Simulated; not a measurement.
# Is AlVGa in the AlB2 type a stable metal?, part 2 of 3

The plan: relax AlVGa in the AlB2 type, check its phonons, and, if the lattice is stable, compute its Eliashberg function and ρ(T).

DFT PBE, scalar-relativistic, plane waves, PAW; PAW set soft_1.

So far. Step 2 (Relaxing cell and atoms): The largest force is now zero by symmetry and the largest stress component 0.0042 GPa. Step 3 (Relaxation): The largest force is now zero by symmetry and the largest stress component 0.0024 GPa. The relaxed cell has a = 4.364, c = 2.673 Å (conventional setting).

The structure was built from a prototype and need not be the compound's stable phase.

**4. Tight relaxation**

No force is left; the cell is relaxed once more with another smearing and tight thresholds.

Input file input.yaml:

```yaml
crystal:
  lattice:
    - [4.3639187902, 0.0, 0.0]
    - [-2.1819593951, 3.7792645324, 0.0]
    - [0.0, 0.0, 2.6731399469]
  atoms:
    - { symbol: V, position: [0.0, 0.0, 0.0] }
    - { symbol: Al, position: [0.3333333333, 0.6666666667, 0.5] }
    - { symbol: Ga, position: [0.6666666667, 0.3333333333, 0.5] }
kpoints:
  mp_grid: { grid: [9, 9, 12] }
hamiltonian:
  xc: pbe
  pseudopotentials: { kind: paw, paw: { folder: soft_1 } }
scf:
  occupations: { method: methfessel_paxton, width: 0.2 }
output:
  forces: true
  stress: true
  eigenvalues: true
relax:
  adjacent_minimum: "off"
  f_tol: 0.001
  max_steps: 60
  cell: { stress_tol: 0.01 }
```

Run with:

```sh
$ dft run input.yaml --threads 4 --pin off --max-ram 12288MiB --backend cpu --events-out ev --progress --plain --runs-dir out
```

Numbers of over 12 decimals in the logs are rounded to 6 here.

What it wrote:

```text
[the first part of the log is left out]
  E_vxc        = -232.173852  (∫ρ·V_xc dr)
  E_paw        = -3586.685429  (= ΣΔE_a)
  E_vpaw       = -623.182613  (= ΣTr[D̂ρ^β])
  E_aug_tail   = 0.000807  (compensation charges beyond the density's cutoff)
  E_ewald      = -2649.805078
  E_smearing   = 0.003964  (= −TS)
  E_closure    = 0.000000  (closes the sum)
  Σ components = -7233.146410   (vs F -7233.146410, Δ=0.00e0)
[...]
--- Stress (GPa, compression-positive) ---
       -0.001819      -0.000000       0.000000
       -0.000000      -0.001819       0.000000
        0.000000       0.000000      -0.000926
  P = ⅓ Tr σ = -0.0015 GPa (-0.015 kbar)
--- Band table (eV; the first three rows and the last of 84) ---
[...]
--- Relaxed structure (3 steps of the walk, 3 accepted, 1 SCFs on fresh bases) ---
[...]
cell:  # Å, volume = 44.0823 Å³
    - [4.364348, 0.0, 0.0]
    - [-2.182174, 3.779636, 0.0]
    - [0.0, 0.0, 2.672357]
  atoms:
    - { symbol: V, position: [0, 0, 0.0] }
    - { symbol: Al, position: [0.333333, 0.666667, 0.5] }
    - { symbol: Ga, position: [0.666667, 0.333333, 0.5] }
```

Elapsed: 6.1 s, on 4 threads of AMD EPYC 7B13 (Zen 3), shared host; peak memory 0.51 GiB; 22 s of CPU time.

Little changed from the start: no atom moved by 0.005 Å and no cell edge by 0.1 %.

Numbers from this step:

* pressure: -0.001521 GPa
* volume per atom: 14.69 Å³/atom

The largest force is now zero by symmetry and the largest stress component 0.0018 GPa, small enough for phonons.

**5. Lattice stability: q 2×2×2, k 4×4×6**

Couplings are defined for a stable lattice alone, so phonons come first.

Input file input.yaml:

```yaml
crystal:
  lattice:
    - [4.3643482804, 0.0, 0.0]
    - [-2.1821741402, 3.7796364818, 0.0]
    - [0.0, 0.0, 2.6723567661]
  atoms:
    - { symbol: V, position: [0.0, 0.0, 0.0] }
    - { symbol: Al, position: [0.3333333333, 0.6666666667, 0.5] }
    - { symbol: Ga, position: [0.6666666667, 0.3333333333, 0.5] }
kpoints:
  mp_grid: { grid: [4, 4, 6] }
hamiltonian:
  xc: pbe
  pseudopotentials: { kind: paw, paw: { folder: soft_1 } }
scf:
  occupations: { method: methfessel_paxton, width: 0.2 }
output:
  eigenvalues: true
phonons:
  method: dfpt
  qmesh: [2, 2, 2]
  temperatures: { t_max: 1000, t_step: 50 }
  qpath:
    path:
      - [[0.0, 0.0, 0.0], [0.5, 0.0, 0.0], [0.33333333, 0.33333333, 0.0], [0.0, 0.0, 0.0], [0.0, 0.0, 0.5], [0.5, 0.0, 0.5], [0.33333333, 0.33333333, 0.5], [0.0, 0.0, 0.5]]
      - [[0.5, 0.0, 0.5], [0.5, 0.0, 0.0]]
      - [[0.33333333, 0.33333333, 0.5], [0.33333333, 0.33333333, 0.0]]
    npoints: 10
```

What it wrote:

```text
[...]
Crystal: 3 atoms, lattice volume = 44.082 Å³
Basis set: ecut = 420 eV, 903 PW (Γ), exchange–correlation on 60×60×36 points (8 copies of the dense FFT grid, shifted against one another)
Bands: 19, of which v1, the nominal top of the filled ones, is band 15 counted from 1 (14 counted from 0)
Symmetry: 12 space group operations
k-points: 16 of 96 (time reversal used)
[...]
SCF iter   1: F=—  HF=-7233.769585 eV  |F-HF|=—  |Δ(HF+E_count)|=         —  Δρ=5.09e-2  dr2=2.41e0  ethr=3.10e-3  ⟨swp⟩=4.1  Hψ=1235  notcnv=0
[...]
SCF iter  11: F=-7233.187201 eV  HF=-7233.187201 eV  |F-HF|=9.09e-13  |Δ(HF+E_count)|=  2.09e-11  S|Δr|=    0.00e0  Δρ=2.67e-8  dr2=1.13e-13  ethr=1.00e-12  ⟨swp⟩=4.9  Hψ=1206  notcnv=0
SCF 1 converged in 11 iterations: F = -7233.187201 eV  dr2 = 1.13e-13
[...]
phonons: the bands overlap, so this run is a metal and interpolates without the dipole-dipole term. If the crystal is really an insulator or semiconductor, its LO-TO splitting is missing
NSCF: frozen V_eff on 16 k-points
[...]
DFPT response loops at q = (0, 0, 0) (fractional): preconditioner auto → Kerker (q_TF=auto, 2.544 Å⁻¹) (partly filled bands, converged f_vac=0.000); β = 1.00, the filter's whole step (`scf.mixing.beta` (0.50) is not read by the response loops under this deck's `scf.mixing.preconditioner`; to damp them name `kerker` or `kerker_dos`, under which they read `scf.mixing.beta`, and type it under 1.00, their step now; both keys bind the ground state too); Broyden in place of MSR1
[...]
SCF converged after 11 iterations
Stability not checked: this state was not tested for a lower state beside it, because cold or Methfessel-Paxton smearing, or corrected tetrahedra, fill the levels in a way that the test cannot read (fill_not_monotonic; see scf.lower_state_search)
Free energy (F): -7233.187201 eV
[...]
Internal energy: -7233.185566 eV  (E = F + TS)
E sigma→0 (E₀):  -7233.186792 eV
Entropy (-TS):   -0.001635 eV (-0.545 meV/atom)
Fermi energy:    12.409374 eV
[...]
--- Band table (eV; the first three rows and the last of 16) ---
  k-point 0: bands = [... 11 lower, 9.2376, 10.9443, 11.2942, 13.2428, 13.2428, 14.1706, 14.1706, 15.8534]
  k-point 1: bands = [... 11 lower, 9.7400, 11.3815, 11.8344, 12.2659, 12.2659, 15.3561, 15.3561, 15.8717]
  k-point 2: bands = [... 11 lower, 11.0475, 11.0475, 11.3614, 11.3614, 13.3641, 15.0451, 15.2665, 15.2665]
  k-point 15: bands = [... 11 lower, 8.8609, 10.2823, 10.7601, 13.1375, 13.2310, 13.6774, 14.3613, 15.0371]
--- Phonons (Γ-DFPT): 6 representative perturbations + reference (Σ response iterations 19) ---
  ASR residual: 3.156e-5 → 0.000e0 eV/Å²; symmetrization residual: 2.191e-6 eV/Å²
  ASR residual per site (eV/Å²): 4.98e-6 2.04e-5 3.16e-5
  Γ frequencies (cm⁻¹): 0.00 0.00 0.00 70.43 182.42 182.42 197.21 325.05 325.05
--- Phonons (arbitrary-q DFPT): 4 irreducible q on the 2×2×2 mesh ---
  q = [0.0000, 0.0000, 0.0000] (star 1, of the zone-centre solve; hermiticity 5.21e-7, symmetrization 2.93e-12): -0.00 -0.00 0.00 70.43 182.42 182.42 197.21 325.05 325.05
  q = [0.0000, 0.0000, -0.5000] (star 1, 6 solved perturbations in 132 linear systems a pass and spin channel, the states on 28 of 96 k-point pairs; hermiticity 8.29e-8, symmetrization 1.32e-12): 115.92 115.92 162.68 189.99 251.67 251.67 324.21 324.21 351.18
  q = [0.0000, -0.5000, 0.0000] (star 3, 9 solved perturbations on 28 of 96 k-point pairs; hermiticity 3.09e-7, symmetrization 4.15e-14): 64.14 78.41 98.24 131.65 160.10 183.29 194.99 316.12 335.49
[...]
sum rule: each row above includes the acoustic sum rule's correction from the zone centre's row sums; it moved no ω² by more than (0.45 cm⁻¹)²
  mesh force constants: q→R imaginary residual 2.03e-17; ASR residual 3.156e-5 → 0.000e0 eV/Å²; symmetrization residual 2.665e-15 eV/Å²
  interpolated dispersion: 93 rows × 9 modes
  density of states and harmonic sums: on the 16×16×24 q-mesh, interpolated from the force constants of a 2×2×2 supercell (no non-analytic term)
  largest difference from the sums on the solved wave vectors: F 5.49e-2 eV, S 8.63e-5 and C_V 3.14e-5 eV/K
  zero-point energy: 0.113684 eV/cell   skipped modes (ω ≤ 0): 11, of them read as no rigid motion or as one in doubt: 8 (9.766e-3 modes/cell left out, lowest -18.40 cm⁻¹)   left out of the sums: 1.14e-3 of the cell's modes: C_V's classical limit lies that fraction below 3 k_B per atom; for a crystal, a wire or a layer, F and S can be off by more, and a phonons.interpolated_qmesh denser along its periods is the remedy for the sampling
```

Run time: 18 s. Hardware: 4 threads; peak memory 0.55 GiB; 65 s of CPU time.

This step gave:

```yaml
zero_point_energy: 0.1137 eV/cell
share_of_imaginary_modes_in_the_plain_interpolation_between_solved_wavevectors: 0.0013
highest_frequency_solved_or_plainly_interpolated: 358.6 cm⁻¹
debye_temperature_second_moment: 414 K
```

Solved on the 2×2×2 mesh alone; all other wavevectors are interpolated. Phonon branches along the path, in cm⁻¹:

```
    point  branch 1  branch 2  branch 3  branch 4  branch 5  branch 6  branch 7  branch 8  branch 9
        Γ         0         0         0        70       182       182       197       325       325
  halfway       -11        55        99       126       157       176       191       323       330
        M        64        78        98       132       160       183       195       316       336
  halfway        65        84       103       134       156       183       200       313       336
        K        66        85       122       136       139       183       209       309       336
  halfway        16        58       107       138       159       170       190       321       332
        Γ         0         0         0        70       182       182       197       325       325
  halfway        94        94       130       152       214       214       274       325       325
        A       116       116       163       190       252       252       324       324       351
  halfway       105       134       181       188       235       241       324       330       356
        L        94       163       163       197       216       238       325       335       359
  halfway        93       162       171       196       207       244       314       344       358
        H        91       160       182       193       200       247       308       349       358
  halfway       102       141       177       191       227       243       320       335       356
        A       116       116       163       190       252       252       324       324       351
jump to L        94       163       163       197       216       238       325       335       359
  halfway        92       126       163       164       184       205       281       321       336
        M        64        78        98       132       160       183       195       316       336
jump to H        91       160       182       193       200       247       308       349       358
  halfway        88       119       147       188       199       200       280       310       343
        K        66        85       122       136       139       183       209       309       336
```

The phonon branches as a text plot (rows in cm⁻¹):

```
    351 |                       *******************      ****
    335 |  ************        *   *****    ***  ********  * ****
    319 |********  **********************   *************
    304 |        **          *           ***             ********
    288 |                                           *
    272 |                   *
    256 |                       **              *    *       *
    241 |                     **  ************** *       **
    225 |                  * *      **      **    **  *    *  *
    209 |        **       * *         ******     ** *  *    *  **
    194 |********  *********    *** **************** **********
    178 |************ ****    **  ***   ********    **  ***  ****
    162 |  * ****   **       * ***   *******    ********** ** *
    146 |   *    ***        ***     *       **     * * *  **   **
    131 |    *********      *      *          *     * * *   ***
    115 |   **   *****     *  ******          ***    * *       **
     99 |  *  ***         * **      **********   **** * *    *
     83 | **  *****   ** * *                         ************
     68 |*   ********  ** **                            *       *
     52 |  ***       **   *
     36 | *         *  * *
     21 |*  *        *   *
      5 |               *
    -11 |***          **
         Γ    M   K     Γ       A     L   H    A|L     M|H      K
```

Lowest modes at the softest wavevector of the mesh. The modes at q = (0.500, 0.500, 0.000) (shares of kinetic energy by element, %):

```
mode  frequency (cm⁻¹)  V %  Al %  Ga %
   1              64.1    1     1    99
   2              78.4   57     1    42
   3              98.2   35    29    37
   4             131.7    8    91     1
   5             160.1   17     8    75
   6             183.3   92     8     0
```

Displacements in mode 1 (64.1 cm⁻¹), the largest set to 1, in the home cell:
```
V1   0.00  0.00 -0.10
Al2  0.00  0.00 -0.13
Ga3  0.00  0.00 -1.00
```

Displacements in mode 5 (160.1 cm⁻¹), the largest set to 1, in the home cell:
```
V1   0.56 -0.32  0.00
Al2 -0.52  0.30  0.00
Ga3 -1.00  0.58  0.00
```

The modes has structure finer than the step of the table below, so its rows give means over 10 cm⁻¹, whole bins alone (the curve runs from -28.7 to 378 cm⁻¹). Peaks (cm⁻¹: height): Al 91.7: 0.00955, 322.2: 0.0716, 335.0: 0.0593; Ga 91.7: 0.0406, 160.8: 0.0357, 335.0: 0.0151; V 189.0: 0.0472.

Phonopy on the run's constants, 15x15x21 mesh, Gaussian sigma 2.9 cm⁻¹. The modes by wavenumber; means over each step; values in 1/cm⁻¹/cell:

```
wavenumber (cm⁻¹)       Al       Ga        V
              -20   1.1e-4   3.0e-4   2.4e-4
              -10   8.3e-5   2.2e-4   1.7e-4
                0   2.4e-5   6.8e-5   5.2e-5
               10   2.3e-4   6.0e-4   4.5e-4
               20   3.6e-4   9.7e-4   7.4e-4
               30   2.8e-4   8.3e-4   6.0e-4
               40   8.0e-4  0.00254  0.00156
               50   6.3e-4  0.00299  0.00131
               60  0.00124  0.00956  0.00224
               70  0.00161   0.0134  0.00243
               80  0.00359   0.0173  0.00281
               90  0.00812   0.0327  0.00249
              100  0.00559   0.0201  0.00262
              110  0.00368   0.0133  0.00429
              120  0.00438   0.0125  0.00718
              130  0.00616   0.0118  0.00788
              140  0.00568   0.0147   0.0102
              150  0.00451   0.0196   0.0126
              160  0.00456   0.0308   0.0195
              170  0.00363   0.0203   0.0218
              180  0.00346   0.0124   0.0352
              190  0.00551   0.0105   0.0457
              200  0.00580  0.00788   0.0329
              210  0.00308  0.00333   0.0204
              220  0.00522  0.00243   0.0169
              230  0.00172  0.00283   0.0135
              240  0.00400  0.00389   0.0155
              250  0.00366   7.4e-4  0.00517
              260   3.3e-4   8.7e-6   1.2e-4
              270  0.00587   1.2e-4  0.00129
              280  0.00147   2.5e-5   3.9e-4
              290  0.00250   4.9e-5   3.0e-4
              300  0.00608   9.3e-5   9.3e-4
              310   0.0222  0.00110  0.00116
              320   0.0623  0.00748  0.00289
              330   0.0502   0.0115  0.00236
              340   0.0407  0.00971  0.00232
              350   0.0146  0.00125  0.00116
              360  0.00600   4.6e-5   6.3e-4
              370   5.9e-5   3.5e-7   5.9e-6
```

No LO-TO term; unit eigenvectors of the mass-weighted matrix. Modes at Γ, with each element's share of the kinetic energy:

```
mode  frequency (cm⁻¹)  symmetry  V %  Al %  Ga %
   1               0.0   unnamed   35    18    47
   2               0.0   unnamed   34    18    47
   3               0.0   unnamed   34    18    47
   4              70.4      A2''   14    37    49
   5             182.4        E'   63     2    34
   6             182.4        E'   63     2    34
   7             197.2      A2''   51    45     4
   8             325.0        E'    2    79    18
   9             325.0        E'    2    79    18
```

Displacements in mode 4 (70.4 cm⁻¹), the largest set to 1:
```
V1   0.00  0.00 -0.45
Al2  0.00  0.00 -1.00
Ga3  0.00  0.00  0.71
```

Displacements in mode 8 (325.0 cm⁻¹), the largest set to 1:
```
V1  -0.12  0.00  0.00
Al2  1.00  0.00  0.00
Ga3 -0.30  0.00  0.00
```

Among the solved wavevectors the lowest mode, translations apart, is 64.1 cm⁻¹, so these are real on this k mesh.

**6. Resistivity: q 2×2×2, k 4×4×6, scattering 8×8×12**

The cheapest meshes give a first estimate and the cost of a run.

input.yaml: that of step 5 with these lines changed.

```diff
@@ -28 +28,6 @@
     npoints: 10
+  electrical_resistivity:
+    mesh: [8, 8, 12]
+    temperatures: [20.0, 50.0, 77.0, 100.0, 150.0, 200.0, 300.0, 400.0, 600.0, 800.0]
+  superconductivity: { mesh: [8, 8, 12], eliashberg_equations: false }
+  electron_occupations: "off"
```

What it wrote:

```text
[the first part of the log is left out]
  E_nonlocal   = -0.659335
  E_hartree    = 1455.075895
  E_xc         = -217.188468
  E_vxc        = -232.201936  (∫ρ·V_xc dr)
  E_paw        = -3586.551041  (= ΣΔE_a)
  E_vpaw       = -622.937992  (= ΣTr[D̂ρ^β])
  E_aug_tail   = 0.000807  (compensation charges beyond the density's cutoff)
  E_ewald      = -2649.805078
  E_smearing   = -0.001635  (= −TS)
  E_closure    = 0.000000  (closes the sum)
  Σ components = -7233.187201   (vs F -7233.187201, Δ=0.00e0)
--- Band table (eV; the first three rows and the last of 16) ---
  k-point 0: bands = ["-51.5599", "-25.4475", "-25.4475", "-25.0953", "-2.6161", "-2.3517", "-2.3517", "-2.2089", "-2.2089", "1.4141", "9.2376", "9.2376", "10.9443", "11.2942", "13.2428", "13.2428", "14.1706", "14.1706", "15.8534"]
  k-point 1: bands = ["-51.5449", "-25.4338", "-25.4338", "-25.2142", "-2.5001", "-2.3437", "-2.3437", "-2.2688", "-2.2688", "2.0092", "9.7400", "9.7400", "11.3815", "11.8344", "12.2659", "12.2659", "15.3561", "15.3561", "15.8717"]
  k-point 2: bands = ["-51.5150", "-25.4478", "-25.4064", "-25.4064", "-2.3855", "-2.3855", "-2.3270", "-2.3270", "-2.2760", "3.7809", "10.2052", "11.0475", "11.0475", "11.3614", "11.3614", "13.3641", "15.0451", "15.2665", "15.2665"]
  k-point 15: bands = ["-51.4998", "-25.5615", "-25.3953", "-25.3942", "-2.4511", "-2.4433", "-2.3116", "-2.3025", "-2.1512", "7.1783", "8.8423", "8.8609", "10.2823", "10.7601", "13.1375", "13.2310", "13.6774", "14.3613", "15.0371"]
--- Phonons (Γ-DFPT): 6 representative perturbations + reference (Σ response iterations 25) ---
  ASR residual: 2.816e-5 → 0.000e0 eV/Å²; symmetrization residual: 1.889e-7 eV/Å²
  ASR residual per site (eV/Å²): 8.48e-6 1.98e-5 2.82e-5
  Γ frequencies (cm⁻¹): 0.00 0.00 0.00 70.43 182.42 182.42 197.21 325.05 325.05
--- Phonons (arbitrary-q DFPT): 4 irreducible q on the 2×2×2 mesh ---
  q = [0.0000, 0.0000, 0.0000] (star 1, of the zone-centre solve; hermiticity 4.50e-8, symmetrization 2.93e-12): -0.00 0.00 0.00 70.43 182.42 182.42 197.21 325.05 325.05
  q = [0.0000, 0.0000, -0.5000] (star 1, 6 solved perturbations in 132 linear systems a pass and spin channel, the states on 28 of 96 k-point pairs; hermiticity 2.44e-8, symmetrization 1.47e-12): 115.92 115.92 162.68 189.99 251.67 251.67 324.21 324.21 351.18
  q = [0.0000, -0.5000, 0.0000] (star 3, 9 solved perturbations on 28 of 96 k-point pairs; hermiticity 5.33e-8, symmetrization 3.65e-14): 64.14 78.41 98.24 131.65 160.10 183.29 194.99 316.12 335.49
  q = [0.0000, -0.5000, -0.5000] (star 3, 9 solved perturbations on 28 of 96 k-point pairs; hermiticity 3.05e-8, symmetrization 3.47e-13): 93.66 162.59 163.31 196.62 216.24 238.10 324.88 335.04 358.62
  sum rule: each row above includes the acoustic sum rule's correction from the zone centre's row sums; it moved no ω² by more than (0.45 cm⁻¹)²
  mesh force constants: q→R imaginary residual 2.03e-17; ASR residual 2.816e-5 → 0.000e0 eV/Å²; symmetrization residual 3.553e-15 eV/Å²
  interpolated dispersion: 93 rows × 9 modes
  density of states and harmonic sums: on the 16×16×24 q-mesh, interpolated from the force constants of a 2×2×2 supercell (no non-analytic term)
  largest difference from the sums on the solved wave vectors: F 5.49e-2 eV, S 8.63e-5 and C_V 3.14e-5 eV/K
  zero-point energy: 0.113684 eV/cell   skipped modes (ω ≤ 0): 11, of them read as no rigid motion or as one in doubt: 8 (9.766e-3 modes/cell left out, lowest -18.40 cm⁻¹)   left out of the sums: 1.14e-3 of the cell's modes: C_V's classical limit lies that fraction below 3 k_B per atom; for a crystal, a wire or a layer, F and S can be off by more, and a phonons.interpolated_qmesh denser along its periods is the remedy for the sampling
Error: electrical resistivity: the mode of lowest frequency at the wavevector [0.1250, 0.1250, 0.0000] is imaginary, -17.77 cm⁻¹ (written negative): every mode at the wavevectors of the force constants' own supercell is real, and this one is interpolated between them; take force constants of more repeats (phonons.supercell, under dfpt phonons.qmesh), or, with a block electrical_resistivity or superconductivity, name a file of force constants under which the crystal is stable (phonons.electron_phonon_force_constants)
The harmonic force constants that this run solved are whole in <dir>
```

Run time: 22 s. Hardware: 4 threads; peak memory 0.56 GiB.

The run ended with an error.

The program's message: “electrical resistivity: the mode of lowest frequency at the wavevector [0.1250, 0.1250, 0.0000] is imaginary, -17.77 cm⁻¹ (written negative): every mode at the wavevectors of the force constants' own …”

The run stops because a mode is imaginary on the scattering mesh, where no scattering rate is defined; denser k meshes, other smearings and, between solved wavevectors, finer q meshes show whether the instability is real.

[end of part 2 of 3]

[Logs are printed without paths, hosts, clocks, repeated set-up lines and the standing remarks that a program may print on its own settings, such as how far it seeks lower states.]

[Hosts, paths, dates, database ids (printed as entryN), source tags and the programs' standing remarks are cut or masked in the printed files.]
